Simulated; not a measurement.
Computed results, one entry a study.

**Simulated STM of Ni(110)-(2x1)-O, longbridge site**

The cell holds 11 atoms: 10 Ni and 1 O. Cell: a = 3.520 Å, b = 4.978 Å, c = 22.788 Å, α = 90.0°, β = 90.0°, γ = 90.0°. Vacuum lies along c.

| Quantity | Value |
| --- | --- |
| method | plane-wave DFT, LDA, built-in PAW; Tersoff-Hamann images (and 3 further levels or steps) |
| program | unnamed code |
| settings of one run | cutoff 420 eV, 18×12×1 k-mesh, Fermi-Dirac occupations, smearing width 0.05 eV, collinear spin, surface Ni(110)-(2x1)-O, longbridge site, biases (-0.05, -0.4, -1.2, 0.05, 0.4, 1.2) V, heights (3, 4.5) Å, PAW set soft 2, starting moments 0.7 0.7 0.7 0.7 0.7 0.7 0.7 0.7 0.7 0.7 0 μB |
| cost | 6 runs, 59 min in all on 8 threads of Arm Neoverse N1, shared host (the runs of this entry) |
| notes | The run is spin-polarised, with a total moment of 6.25 μB a cell (absolute 6.81). The program’s warnings: xc potential rough in thin density. Windows of 0.1 eV or less hold few states of the mesh, so their images are sensitive to sampling. The in-plane cell was held at the value typed in, not relaxed. |
| work function | 4.85 eV |
| filled states, sample bias -0.05 V, setpoint the mean density at 3 Å | corrugation 0.52 Å, highest over Ni |
| filled states, sample bias -0.05 V, setpoint the mean density at 4.5 Å | corrugation 0.37 Å, highest over Ni |
| filled states, sample bias -0.4 V, setpoint the mean density at 3 Å | corrugation 0.35 Å, highest over Ni |
| filled states, sample bias -0.4 V, setpoint the mean density at 4.5 Å | corrugation 0.17 Å, highest over Ni |
| filled states, sample bias -1.2 V, setpoint the mean density at 3 Å | corrugation 0.42 Å, highest over Ni |
| filled states, sample bias -1.2 V, setpoint the mean density at 4.5 Å | corrugation 0.22 Å, highest over Ni |
| empty states, sample bias +0.05 V, setpoint the mean density at 3 Å | corrugation 0.36 Å, highest over Ni |
| empty states, sample bias +0.05 V, setpoint the mean density at 4.5 Å | corrugation 0.23 Å, highest over Ni |
| empty states, sample bias +0.4 V, setpoint the mean density at 3 Å | corrugation 0.43 Å, highest over Ni |
| empty states, sample bias +0.4 V, setpoint the mean density at 4.5 Å | corrugation 0.22 Å, highest over Ni |
| empty states, sample bias +1.2 V, setpoint the mean density at 3 Å | corrugation 0.50 Å, highest over Ni |
| empty states, sample bias +1.2 V, setpoint the mean density at 4.5 Å | corrugation 0.26 Å, highest over Ni |

The bright spots lie over Ni in the filled states and over Ni in the empty states, with corrugations from 0.17 to 0.52 Å. Between 3 and 5 Å the density falls as exp(−2κz) with κ from 1.11 to 1.34 Å⁻¹, so the current drops by a factor of 9.2 to 14 per ångström.

[Hosts, paths, dates, database ids (printed as entryN), source tags and the programs' standing remarks are cut or masked in the printed files.]
